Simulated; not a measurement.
Computed results, one entry a study.

### The 2H-MoS2 bilayer (2H stacking) between two gates

The cell holds 6 atoms: 4 S and 2 Mo. Cell: a = 3.152 Å, b = 3.152 Å, c = 48.695 Å, α = 90.0°, β = 90.0°, γ = 120.0°. Regions: layer 1: 2H-MoS2, 3 atoms (2 S and 1 Mo); layer 2: 2H-MoS2, 3 atoms (2 S and 1 Mo). Vacuum lies along c.

```yaml
method: plane-wave DFT, PBE-D3(BJ), built-in PAW (and 1 further level or step)
program: unnamed code
settings_of_one_run: cutoff 420 eV, 54×54×1 k-mesh, Fermi-Dirac occupations, smearing width 0.02585 eV, 2 layers, stack 2H-MoS2 bilayer (2H stacking), gates two, alike, added electrons 0, PAW set soft 2, distance from the layer to a gate 5 Å
cost: 12 runs, 43 min in all on 4 threads of Arm Neoverse V1, shared host (the runs of this entry)
notes: The program’s warnings: xc potential rough in thin density. Spin-orbit coupling is left out, which matters for the bands of elements this heavy.
gap_with_uncharged_gates: 1.21 eV
gate_voltage_at_10x1e13_holes_per_cm2: -4.53 V
gate_voltage_at_10x1e13_electrons_per_cm2: +4.21 V
total_capacitance_near_8x1e13_holes_per_cm2: 4.03 µF/cm²
```

Putting 10×10¹³ holes per cm² on the layer takes -4.53 V on the gates; how far the Fermi level moves against the bands is taken for single layers without spin and with an even electron count alone. Between the first holes and the first electrons the voltage runs over 1.90 V: the drop across the plates for that charge, plus the way of the Fermi level through the region of the 1.21 eV gap. The zero of the voltage lies where the smearing puts the uncharged Fermi level.

[Logs are printed without paths, hosts, clocks, repeated set-up lines and the standing remarks that a program may print on its own settings, such as how far it seeks lower states.]

[Hosts, paths, dates, database ids (printed as entryN), source tags and the programs' standing remarks are cut or masked in the printed files.]

[Maps of the electrostatic potential energy from the program leave out the sawtooth potential of an applied field or a dipole correction, so their vacuum need not be flat; planar profiles and work functions include it.]
